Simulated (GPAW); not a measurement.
## VBr3 monolayer: dipole along the normal against field, fitted and tested on a withheld row

System: VBr3 monolayer, 6 Br and 2 V in the cell. Cell as run: a = 6.609, b = 6.609, c = 20.929 Å, angles 90.0, 90.0, 120.0°, 8 atoms. From the study “Screening of a field by VBr3 monolayer”.

Method: GPAW, PAW setups; layer in a repeated cell with vacuum, relaxation of atoms and in-plane cell; induced dipole against applied field (GPAW 26.7.0). Settings shared by all rows: cutoff 400 eV. One magnetic start was tried; another order may lie lower. The layer's cell and atoms come from the relaxation; spin-orbit coupling and temperature are left out.

Computed values, one withheld:

| field (V/Å) | dipole along the normal (e·Å) |
| --- | --- |
| -0.2 | -0.1928 |
| -0.1 | -0.0964 |
| -0.05 | -0.0482 |
| 0 | 0.0007 |
| 0.05 | 0.0482 |
| 0.1 | ? |
| 0.2 | 0.1928 |
| 0.3 | 0.2893 |

Fit the rows given and predict the dipole along the normal at field = 0.1 V/Å.

**Law.** In a weak field the induced dipole is proportional to the field, so the points should lie on a straight line whose intercept is the permanent dipole. In symbols, p = c0 + c1 F, with dipole along the normal in e·Å.

**Fit.** Least squares on 7 rows: the means are 0.0285714 for F and 0.0276571 for the value; the sums about the means are Sxx = 0.179286 and Sxy = 0.172839. So c1 = Sxy/Sxx = 0.96404 and c0 = 0.0276571 − c1 × 0.0285714 = 1.1315e-4.

| field (V/Å) | computed | fit | computed − fit |
| --- | --- | --- | --- |
| -0.2 | -0.1928 | -0.19269 | -0.00011 |
| -0.1 | -0.0964 | -0.09629 | -0.00011 |
| -0.05 | -0.0482 | -0.04809 | -0.00011 |
| 0 | 0.0007 | 0.00011 | 0.00059 |
| 0.05 | 0.0482 | 0.04832 | -0.00012 |
| 0.2 | 0.1928 | 0.19292 | -0.00012 |
| 0.3 | 0.2893 | 0.28933 | -0.00003 |

The slope, 0.964 e Å²/V, is the response of the cell; times 14.40 eV Å it is a polarisability volume α of 13.9 Å³. Over the cell's area of 37.83 Å², 4πα/A = 4.61 Å, which in a slab model is d (1 − 1/ε).

**Prediction.** At field = 0.1 V/Å the law predicts 0.09652 e·Å. The computed value is 0.0964 e·Å, 0.00012 below the prediction (0.1 % of it). The row lies between fitted rows, so this is an interpolation. The miss is smaller than the rms residual of the fit, 0.00024.

Measured cost of this study's runs, whether or not they are used above (GPAW, whole script, PBE, spin-polarised, VBr3, 8 atoms, k-mesh 6×6, cutoff 400 eV): 8 runs, 4.9 to 15 min each, on 1 thread of Intel Xeon Platinum 8259CL at 2.50GHz (Skylake/Cascade Lake), shared host.

[Hosts, paths, dates, database ids (printed as entryN), source tags and the programs' standing remarks are cut or masked in the printed files.]
